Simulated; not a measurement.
# LiAlF4 (built on the sites of a database entry of RbAlF4): following an unstable mode, part 2 of 3

Which phase does LiAlF4 (built on the sites of a database entry of RbAlF4) fall into along its unstable mode, and how much energy does it gain?

DFT PBEsol, scalar-relativistic, plane waves, PAW.

So far. Step 4 (The mode frozen in, largest atomic shift 0.6 Å): The run ends at a pressure of 0.14 GPa, with forces up to 0.67 eV/Å. Step 5 (Energy along the mode, all amplitudes (two of the runs …): The lowest of the steps tried is the last one, at 0.6 Å, 38.1 meV/atom below the parent; the bottom of the well need not coincide with a step.

The structure was built from a prototype and need not be the compound's stable phase.

## Step 6: Relaxing from the distorted cell

Starting from the lowest point found, all atoms and the cell are let go, so that strain and other modes of the same symmetry can join in.

input.yaml

```yaml
crystal:
  lattice:
    - [-3.5663032145, 0.0, 0.0]
    - [0.0, 0.0, -6.060049296]
    - [0.0, -7.132606429, 0.0]
  atoms:
    - { symbol: Li, position: [0.6682414433, 0.5, 0.25] }
    - { symbol: Li, position: [0.3317585567, 0.5, 0.75] }
    - { symbol: Al, position: [0.0, 0.0, 0.5] }
    - { symbol: Al, position: [0.0, 0.0, 1.0] }
    - { symbol: F, position: [0.5, 1.0, 0.5] }
    - { symbol: F, position: [0.5, 1.0, 1.0] }
    - { symbol: F, position: [-0.0021559958, 1.0, 0.25] }
    - { symbol: F, position: [0.0021559958, 1.0, 0.75] }
    - { symbol: F, position: [0.0, 0.7046544236, 0.0] }
    - { symbol: F, position: [0.0, 0.7046544236, 0.5] }
    - { symbol: F, position: [1.0, 0.2953455764, 0.0] }
    - { symbol: F, position: [1.0, 0.2953455764, 0.5] }
kpoints:
  mp_grid: { grid: [6, 4, 4] }
hamiltonian:
  xc: pbesol
scf:
  occupations: { method: fixed }
output:
  forces: true
  stress: true
  eigenvalues: true
  write_density: true
  write_potential: true
  elf: true
  volumetric_format: npy
relax:
  adjacent_minimum: "off"
  f_tol: 0.002
  max_steps: 120
  cell: { stress_tol: 0.03 }
```

Launch:

```sh
$ dft run input.yaml --threads 8 --pin off --max-ram 14336MiB --backend cpu --events-out ev --progress --plain --runs-dir out
```

Numbers of over 12 decimals in the logs are rounded to 6 here.

Log:

```text
[...]
Crystal: 12 atoms, lattice volume = 154.150 Å³
Basis set: ecut = 420 eV, 3017 PW (Γ), exchange–correlation on 48×90×96 points (8 copies of the dense FFT grid, shifted against one another)
Bands: 46, of which v1, the nominal top of the filled ones, is band 34 counted from 1 (33 counted from 0)
Symmetry: 8 space group operations
[...]
k-points: 36 of 96
[...]
SCF iter   1: F=—  HF=-7874.188950 eV  |F-HF|=—  |Δ(HF+E_count)|=         —  Δρ=1.16e-2  dr2=1.23e-1  ethr=1.77e-3  ⟨swp⟩=4.9  Hψ=6102  notcnv=0  defer=356
[...]
SCF iter   7: F=-7874.149244 eV  HF=-7874.149244 eV  |F-HF|=1.26e-8  |Δ(HF+E_count)|=   4.39e-7  Δρ=8.37e-6  dr2=5.48e-8  ethr=1.47e-10  ⟨swp⟩=16.1  Hψ=12768  notcnv=0
SCF 1 converged in 7 iterations: F = -7874.149244 eV  dr2 = 5.48e-8
[...]
relax step   1: F+E_penalty+E_count = -7874.14924391 eV  Δ(F+E_penalty+E_count) = +0.000e0 eV  max|allowed force component| = 6.670e-1 eV/Å  Δτ_max = 0.0000 Å  P = +0.140 GPa  Ω = 154.150 Å³  (7 SCF iters, dr2 threshold 1.00e-7 eV, accepted)
Crystal: 12 atoms, lattice volume = 154.851 Å³
Basis set: ecut = 420 eV, 3025 PW (Γ), exchange–correlation on 48×90×96 points (8 copies of the dense FFT grid, shifted against one another)
[...]
iter 1 solved again at ethr=1.36e-4 eV; its pass at ethr=3.10e-3 eV (dr2=9.22e-2 eV) is discarded
[...]
SCF iter   7: F=-7874.426751 eV  HF=-7874.426751 eV  |F-HF|=5.76e-7  |Δ(HF+E_count)|=   5.99e-6  Δρ=1.10e-5  dr2=2.10e-7  ethr=1.76e-9  ⟨swp⟩=16.1  Hψ=13576  notcnv=0
SCF 2 converged in 7 iterations: F = -7874.426751 eV  dr2 = 2.10e-7
relax step   2: F+E_penalty+E_count = -7874.42675111 eV  Δ(F+E_penalty+E_count) = -2.775e-1 eV  max|allowed force component| = 7.241e-1 eV/Å  Δτ_max = 0.1964 Å  P = -0.054 GPa  Ω = 154.851 Å³  energy of the carried Pulay correction = -2.943e-3 eV  (7 SCF iters, dr2 threshold 1.20e-6 eV, accepted)
Crystal: 12 atoms, lattice volume = 155.354 Å³
[...]
SCF iter   7: F=-7874.714713 eV  HF=-7874.714712 eV  |F-HF|=8.85e-7  |Δ(HF+E_count)|=   5.04e-6  Δρ=1.00e-5  dr2=1.60e-7  ethr=1.76e-9  ⟨swp⟩=16.1  Hψ=13742  notcnv=0
SCF 3 converged in 7 iterations: F = -7874.714713 eV  dr2 = 1.60e-7
relax step   3: F+E_penalty+E_count = -7874.71471327 eV  Δ(F+E_penalty+E_count) = -2.880e-1 eV  max|allowed force component| = 6.886e-1 eV/Å  Δτ_max = 0.1973 Å  P = -0.189 GPa  Ω = 155.354 Å³  energy of the carried Pulay correction = -5.046e-3 eV  (7 SCF iters, dr2 threshold 1.20e-6 eV, accepted)
[... from here on, the SCF cycles and remarks between the steps are left out ...]
relax step   4: F+E_penalty+E_count = -7875.01183304 eV  Δ(F+E_penalty+E_count) = -2.971e-1 eV  max|allowed force component| = 5.895e-1 eV/Å  Δτ_max = 0.1982 Å  P = +0.053 GPa  Ω = 154.247 Å³  energy of the carried Pulay correction = -4.075e-4 eV  (7 SCF iters, dr2 threshold 1.20e-6 eV, accepted)
relax step   5: F+E_penalty+E_count = -7875.21495609 eV  Δ(F+E_penalty+E_count) = -2.031e-1 eV  max|allowed force component| = 4.177e-1 eV/Å  Δτ_max = 0.1950 Å  P = +0.195 GPa  Ω = 155.001 Å³  energy of the carried Pulay correction = -3.568e-3 eV  (6 SCF iters, dr2 threshold 1.20e-6 eV, accepted)
relax step   6: F+E_penalty+E_count = -7875.34426524 eV  Δ(F+E_penalty+E_count) = -1.293e-1 eV  max|allowed force component| = 2.117e-1 eV/Å  Δτ_max = 0.2000 Å  P = -0.170 GPa  Ω = 155.512 Å³  energy of the carried Pulay correction = -5.703e-3 eV  (6 SCF iters, dr2 threshold 1.20e-6 eV, accepted)
relax step   7: F+E_penalty+E_count = -7875.38875666 eV  Δ(F+E_penalty+E_count) = -4.449e-2 eV  max|allowed force component| = 2.067e-2 eV/Å  Δτ_max = 0.1800 Å  P = +0.085 GPa  Ω = 155.185 Å³  energy of the carried Pulay correction = -4.338e-3 eV  (6 SCF iters, dr2 threshold 1.20e-6 eV, accepted)
relax step   8: F+E_penalty+E_count = -7875.38833045 eV  Δ(F+E_penalty+E_count) = +4.262e-4 eV  max|allowed force component| = 1.991e-2 eV/Å  Δτ_max = 0.0155 Å  P = -0.077 GPa  Ω = 155.359 Å³  energy of the carried Pulay correction = -5.065e-3 eV  (7 SCF iters, dr2 threshold 2.99e-8 eV, accepted)
relax step   9: F+E_penalty+E_count = -7875.38871501 eV  Δ(F+E_penalty+E_count) = -3.846e-4 eV  max|allowed force component| = 5.755e-4 eV/Å  Δτ_max = 0.0008 Å  P = +0.000 GPa  Ω = 155.279 Å³  energy of the carried Pulay correction = -4.732e-3 eV  (5 SCF iters, dr2 threshold 3.23e-8 eV, accepted)
relax step  10: F+E_penalty+E_count = -7875.39995340 eV  Δ(F+E_penalty+E_count) = -1.124e-2 eV  max|allowed force component| = 5.392e-4 eV/Å  Δτ_max = 0.0000 Å  P = +0.129 GPa  Ω = 155.279 Å³  stress off target by 4.64e-1 GPa  SCF on the basis re-selected at this cell (its energy is not comparable with the rows above)  (7 SCF iters)
relax step  11: F+E_penalty+E_count = -7875.39940407 eV  Δ(F+E_penalty+E_count) = +5.493e-4 eV  max|allowed force component| = 7.039e-4 eV/Å  Δτ_max = 0.0003 Å  P = +0.027 GPa  Ω = 155.548 Å³  energy of the carried Pulay correction = -1.168e-3 eV  (4 SCF iters, dr2 threshold 5.38e-7 eV, accepted)
relax step  12: F+E_penalty+E_count = -7875.39924571 eV  Δ(F+E_penalty+E_count) = +1.584e-4 eV  max|allowed force component| = 8.644e-4 eV/Å  Δτ_max = 0.0002 Å  P = +0.007 GPa  Ω = 155.589 Å³  energy of the carried Pulay correction = -1.341e-3 eV  (5 SCF iters, dr2 threshold 8.53e-9 eV, accepted)
relax step  13: F+E_penalty+E_count = -7875.40067487 eV  Δ(F+E_penalty+E_count) = -1.429e-3 eV  max|allowed force component| = 8.269e-4 eV/Å  Δτ_max = 0.0000 Å  P = +0.013 GPa  Ω = 155.589 Å³  stress off target by 3.37e-2 GPa  SCF on the basis re-selected at this cell (its energy is not comparable with the rows above)  (7 SCF iters)
relax step  14: F+E_penalty+E_count = -7875.40053537 eV  Δ(F+E_penalty+E_count) = +1.395e-4 eV  max|allowed force component| = 1.440e-4 eV/Å  Δτ_max = 0.0002 Å  P = +0.000 GPa  Ω = 155.622 Å³  energy of the carried Pulay correction = -1.429e-4 eV  (5 SCF iters, dr2 threshold 2.83e-9 eV, accepted)
[...]
SCF iter   8: F=-7875.400620 eV  HF=-7875.400620 eV  |F-HF|=1.46e-11  |Δ(HF+E_count)|=  3.64e-12  Δρ=2.36e-7  dr2=3.89e-11  ethr=1.00e-12  ⟨swp⟩=13.3  Hψ=10678  notcnv=0
SCF 15 converged in 8 iterations: F = -7875.400620 eV  dr2 = 3.89e-11
relax step  15: F+E_penalty+E_count = -7875.40062016 eV  Δ(F+E_penalty+E_count) = -8.479e-5 eV  max|allowed force component| = 1.440e-4 eV/Å  Δτ_max = 0.0000 Å  P = +0.001 GPa  Ω = 155.622 Å³  stress off target by 1.17e-3 GPa  SCF on the basis re-selected at this cell (its energy is not comparable with the rows above)  (8 SCF iters)
[...]
SCF converged after 8 iterations
Free energy (F): -7875.400620 eV
[...]
Internal energy: -7875.400620 eV  (E = F + TS)
E sigma→0 (E₀):  -7875.400620 eV
Fermi energy:    -0.500156 eV
[...]
--- Forces (eV/Å), atoms counted from 1 ---
  atom   1  Li     0.00001675     0.00000000     0.00000000
  atom   2  Li    -0.00001675    -0.00000000     0.00000000
  atom   3  Al    -0.00000000     0.00000000     0.00000000
  atom   4  Al    -0.00000000     0.00000000    -0.00000000
  atom   5  F      0.00000000    -0.00000000     0.00000000
  atom   6  F      0.00000000     0.00000000     0.00000000
  atom   7  F      0.00014399     0.00000000     0.00000000
  atom   8  F     -0.00014399    -0.00000000    -0.00000000
  atom   9  F      0.00000000    -0.00000000     0.00011767
  atom  10  F      0.00000000    -0.00000000     0.00011767
  atom  11  F      0.00000000     0.00000000    -0.00011767
  atom  12  F      0.00000000     0.00000000    -0.00011767
  max |Σ_I F_I| component: 2.63e-18 eV/Å
--- Stress (GPa, compression-positive) ---
        0.000945       0.000000       0.000000
        0.000000       0.001169      -0.000000
        0.000000      -0.000000       0.000352
  P = ⅓ Tr σ = 0.0008 GPa (0.008 kbar)
--- Band table (eV; the first three rows and the last of 36) ---
  k-point 0: bands = [... 30 lower, -1.1761, -1.1611, -1.1145, -1.0532, 5.9631, 9.0810, 9.5303, 9.6884, ... 8 higher]
  k-point 1: bands = [... 30 lower, -1.2277, -1.1874, -1.0594, -1.0036, 6.2330, 8.0222, 9.8921, 10.4023, ... 8 higher]
  k-point 2: bands = [... 30 lower, -1.2144, -1.2144, -0.9886, -0.9886, 6.9682, 6.9682, 10.4458, 10.4458, ... 8 higher]
  k-point 35: bands = [... 30 lower, -1.1472, -1.1472, -0.7772, -0.7772, 8.0272, 8.0272, 11.3674, 11.3674, ... 8 higher]
--- Relaxed structure (12 steps of the walk, 12 accepted, 3 SCFs on fresh bases) ---
  F+E_penalty+E_count = -7875.40062016 eV   max|allowed force component| = 1.440e-4 eV/Å   (the final SCF, on the basis selected at the relaxed cell)
  cell:  # Å, volume = 155.6223 Å³
    - [-3.675167, 0.0, 0.0]
    - [0.0, 0.0, -6.032258]
    - [0.0, -7.019640, 0.0]
  atoms:
    - { symbol: Li, position: [1.000005, 0.5, 0.250000] }
    - { symbol: Li, position: [-5.3819375949329076e-6, 0.5, 0.75] }
    - { symbol: Al, position: [-1.943822046398536e-18, 1.0026403050848785e-19, 0.500000] }
    - { symbol: Al, position: [-1.943822046398536e-18, 1.0026403050848785e-19, 1.000000] }
    - { symbol: F, position: [0.5, 1.0, 0.500000] }
    - { symbol: F, position: [0.5, 1.0, 1.000000] }
    - { symbol: F, position: [1.1305004091977665e-5, 1.0, 0.250000] }
    - { symbol: F, position: [-1.1305004091981556e-5, 1.0, 0.75] }
    - { symbol: F, position: [-1.9438220463985363e-18, 0.702575, 0] }
    - { symbol: F, position: [-1.9438220463985363e-18, 0.702575, 0.500000] }
    - { symbol: F, position: [1.0, 0.297425, 0] }
    - { symbol: F, position: [1.0, 0.297425, 0.500000] }
```

Elapsed: 38 s, on 8 threads of Arm Neoverse V1, shared host; peak memory 0.75 GiB; 4.8 min of CPU time.

Step by step:

| step | energy less that of the first step (eV) | largest force component (eV/Å) | pressure (GPa) | volume (Å³) |
| --- | --- | --- | --- | --- |
| 1 | 0.0000 | 0.6670 | 0.14 | 154.15 |
| 2 | -0.2775 | 0.7241 | -0.05 | 154.85 |
| 3 | -0.5655 | 0.6886 | -0.19 | 155.35 |
| 4 | -0.8626 | 0.5895 | 0.05 | 154.25 |
| 5 | -1.0657 | 0.4177 | 0.20 | 155.00 |
| 6 | -1.1950 | 0.2117 | -0.17 | 155.51 |
| 7 | -1.2395 | 0.0207 | 0.08 | 155.18 |
| 8 | -1.2391 | 0.0199 | -0.08 | 155.36 |
| 9 | -1.2395 | 0.0006 | 0.00 | 155.28 |
| 10* | -1.2507 | 0.0005 | 0.13 | 155.28 |
| 11 | -1.2502 | 0.0007 | 0.03 | 155.55 |
| 12 | -1.2500 | 0.0009 | 0.01 | 155.59 |
| 13* | -1.2514 | 0.0008 | 0.01 | 155.59 |
| 14 | -1.2513 | 0.0001 | 0.00 | 155.62 |
| 15* | -1.2514 | 0.0001 | 0.00 | 155.62 |

Relaxation steps marked * repeat the geometry before them on a plane-wave basis chosen anew for their cell, so energy and pressure can jump there.

Forces are held to the 8 operations that the run works with; a distortion that breaks them can't arise in this run.

```
     cell as run  before  after  change
           a (Å)   3.566  3.675  +3.1 %
           b (Å)   6.060  6.032  -0.5 %
           c (Å)   7.133  7.020  -1.6 %
volume (Å³/atom)   12.85  12.97  +1.0 %
```

The atoms that moved most (Å, as changes of fractional coordinates times the final cell):

```
atom      dx     dy      dz  length
 Li1  -1.219  0.000   0.000   1.219
 Li2   1.219  0.000   0.000   1.219
  F9   0.000  0.000   0.013   0.013
 F10   0.000  0.000   0.013   0.013
 F11   0.000  0.000  -0.013   0.013
 F12   0.000  0.000  -0.013   0.013
  F8   0.008  0.000   0.000   0.008
  F7  -0.008  0.000   0.000   0.008
```

Final coordinates:

```
Li Al F
1.0
    -3.67517    0.00000    0.00000
     0.00000    0.00000   -6.03226
     0.00000   -7.01964    0.00000
Li Al F
2 2 8
Direct
  0.00001 0.50000 0.25000
  0.99999 0.50000 0.75000
  0.00000 0.00000 0.50000
  0.00000 0.00000 0.00000
  0.50000 0.00000 0.50000
  0.50000 0.00000 0.00000
  0.00001 0.00000 0.25000
  0.99999 0.00000 0.75000
  0.00000 0.70258 0.00000
  0.00000 0.70258 0.50000
  0.00000 0.29742 0.00000
  0.00000 0.29742 0.50000
```

This step gave:

```yaml
pressure: 8.22e-4 GPa
gap_on_the_k_mesh: 6.463 eV
volume_per_atom: 12.97 Å³
```

Valence density in the bc plane at fractional x = 0.000, with atoms of Li and Al and F within 0.2 Å of it. It is the smooth field of the valence electrons, not physical close to the nuclei.

Values in e/Å³, 10 rows by 16 columns, each cell a mean:
```
 0  0  0  1  4  4  1  0  0  1  3  5  3  1  0  0
 3  1  0  0  0  0  0  1  1  0  0  0  0  0  1  2
10  4  1  0  0  0  0  3  6  1  0  0  0  0  1  7
 1  1  0  0  0  0  0  0  0  0  0  1  0  0  0  1
 0  0  0  2  7  7  2  0  0  1  4  8  5  1  0  0
 0  0  0  1  4  4  1  0  0  1  3  5  3  1  0  0
 3  1  0  0  0  0  0  1  1  0  0  0  0  0  1  2
10  4  1  0  0  0  0  3  6  1  0  0  0  0  1  7
 1  1  0  0  0  0  0  0  0  0  0  1  0  0  0  1
 0  0  0  2  7  7  2  0  0  1  4  8  5  1  0  0
```
Columns run along b (6.0 Å), rows up along c (7.0 Å). Atoms in or near the plane, at fractional coordinates: Li at (0.50, 0.25), Li at (0.50, 0.75), Al at (0.00, 0.50), Al at (0.00, 0.00), F at (0.00, 0.25), F at (0.00, 0.75), F at (0.70, 0.00), F at (0.70, 0.50), F at (0.30, 0.00), F at (0.30, 0.50).

ELF in the bc plane at fractional x = 0.000, with atoms of Li and Al and F within 0.2 Å of it. It is the smooth field of the valence electrons, not physical close to the nuclei.

Ten even steps from '0' (0.09 × 1e-1) to '9' (10.00 × 1e-1), each cell a mean:
```
00477676127767620
21147774016776312
75213530001441037
77510003761000277
57620007993000476
77510003761000267
75213530001542037
21147774016776312
00477676127767620
00576576137657720
00267785027877510
63125762004664125
77301211320220157
57610006992000377
57610006982000377
77301211320220157
53125762004764115
00367785027877510
00576576137657720
```
Columns run along b (6.0 Å), rows up along c (7.0 Å). Atoms in or near the plane, at fractional coordinates: Li at (0.50, 0.25), Li at (0.50, 0.75), Al at (0.00, 0.50), Al at (0.00, 0.00), F at (0.00, 0.25), F at (0.00, 0.75), F at (0.70, 0.00), F at (0.70, 0.50), F at (0.30, 0.00), F at (0.30, 0.50).

Electrostatic potential energy in the bc plane at fractional x = 0.000, with atoms of Li and Al and F within 0.2 Å of it. With pseudopotentials it is smooth inside the atoms' cores, unlike the true potential.

Ten even steps from '_' (-42 eV) to '@' (7 eV), each cell a mean:
```
##******..__--@@@@@@**..__--##++**
++**##@@##**%%@@@@@@@@##**%%%%##++
++##@@@@@@@@@@%%##%%@@@@@@@@@@%%**
__==@@@@@@@@%%**--==##@@@@@@@@##..
__::%%@@@@@@%%==..::**@@@@@@@@++__
__==@@@@@@@@%%**--==##@@@@@@@@##::
++##@@@@@@@@@@%%##%%@@@@@@@@@@%%**
++**##%%##**%%@@@@@@@@##**%%%%**++
##******..__--@@@@@@**..__--##++**
%%****++____::%%@@@@++____::**++##
**++####==::++@@@@@@%%--::**%%****
**##%%@@@@@@@@@@@@@@@@@@@@@@@@%%**
--**@@@@@@@@@@##++**%%@@@@@@@@%%==
__::%%@@@@@@%%==::--**@@@@@@@@**__
__::%%@@@@@@%%++::--**@@@@@@@@**__
--**@@@@@@@@@@##++**%%@@@@@@@@%%==
**##%%@@@@%%@@@@@@@@@@@@@@@@@@##**
**++####--::++@@@@@@%%--::++%%****
%%****++____::%%@@@@++____::**++##
```
Columns run along b (6.0 Å; values clipped at the 3rd and 97th percentile), rows up along c (7.0 Å). Atoms in or near the plane, at fractional coordinates: Li at (0.50, 0.25), Li at (0.50, 0.75), Al at (0.00, 0.50), Al at (0.00, 0.00), F at (0.00, 0.25), F at (0.00, 0.75), F at (0.70, 0.00), F at (0.70, 0.50), F at (0.30, 0.00), F at (0.30, 0.50).

The distorted start has space group Pmma; the relaxation ends in Pmmm.

## Step 7: The new phase in its own primitive cell

The relaxed structure is symmetrised, reduced to its primitive cell and relaxed tightly, as its phonons need.

System of this step: LiAlF4 (built on the sites of a database entry of RbAlF4). It takes space group Pmmm (No. 47, orthorhombic). Conventional cell: a = 3.510 Å, b = 3.675 Å, c = 6.032 Å, α = 90.00°, β = 90.00°, γ = 90.00°. Li has 4 F at 2.14 Å nearest. Al has 6 F at 1.75 to 1.84 Å nearest. F has 2 Al at 1.84 Å nearest. F has 2 Al at 1.75 Å nearest. Nearest to F lie 1 Al at 1.79 Å and 2 Li at 2.14 Å. Farther neighbours and most contacts between anions are not listed.

input.yaml

```yaml
crystal:
  lattice:
    - [3.509819937, 0.0, 0.0]
    - [0.0, 3.6751665264, 0.0]
    - [0.0, 0.0, 6.0322584464]
  atoms:
    - { symbol: Li, position: [0.5, 0.0, 0.5] }
    - { symbol: Al, position: [0.0, 0.0, 0.0] }
    - { symbol: F, position: [0.0, 0.5, 0.0] }
    - { symbol: F, position: [0.5, 0.0, 0.0] }
    - { symbol: F, position: [0.0, 0.0, 0.2974246956] }
    - { symbol: F, position: [0.0, 0.0, 0.7025753044] }
kpoints:
  mp_grid: { grid: [6, 6, 4] }
hamiltonian:
  xc: pbesol
scf:
  occupations: { method: fixed }
output:
  forces: true
  stress: true
  eigenvalues: true
relax:
  adjacent_minimum: "off"
  f_tol: 0.001
  max_steps: 60
  cell: { stress_tol: 0.01 }
```

Log:

```text
[...]
Crystal: 6 atoms, lattice volume = 77.811 Å³
Basis set: ecut = 420 eV, 1527 PW (Γ), exchange–correlation on 48×50×90 points (8 copies of the dense FFT grid, shifted against one another)
Bands: 23, of which v1, the nominal top of the filled ones, is band 17 counted from 1 (16 counted from 0)
Symmetry: 8 space group operations
[...]
k-points: 48 of 144
[...]
cell:  # Å, volume = 77.8111 Å³
    - [3.509819937, 0.0, 0.0]
    - [0.0, 3.6751665264, 0.0]
    - [0.0, 0.0, 6.0322584464]
  atoms:
    - { symbol: Li, position: [0.500000, 0.0, 0.5] }
    - { symbol: Al, position: [0.0, 0.0, 0.0] }
    - { symbol: F, position: [0.0, 0.5, 0.0] }
    - { symbol: F, position: [0.500000, 0.0, 0.0] }
    - { symbol: F, position: [0.0, 0.0, 0.2974246956] }
    - { symbol: F, position: [0.0, 0.0, 0.7025753044] }
[key lines of the parts left out:]
SCF converged after 8 iterations
Free energy (F): -3937.700248 eV
Fermi energy:    -0.500161 eV
P = ⅓ Tr σ = 0.0011 GPa (0.011 kbar)
```

Run time: 1.9 s. Hardware: 8 threads; peak memory 0.45 GiB.

Little changed from the start: no atom moved by 0.005 Å and no cell edge by 0.1 %.

Numbers from this step:

| Item | Value |
| --- | --- |
| pressure | 0.001075 GPa |
| direct gap on mesh | 7.078 eV |

The largest force component left is 0.043 meV/Å and the pressure is 0.001 GPa, within the tolerances set. The cell now holds 12.97 Å³/atom.

(Continued in part 3 of 3.)

[Logs are printed without paths, hosts, clocks, repeated set-up lines and the standing remarks that a program may print on its own settings, such as how far it seeks lower states.]

[Hosts, paths, dates, database ids (printed as entryN), source tags and the programs' standing remarks are cut or masked in the printed files.]
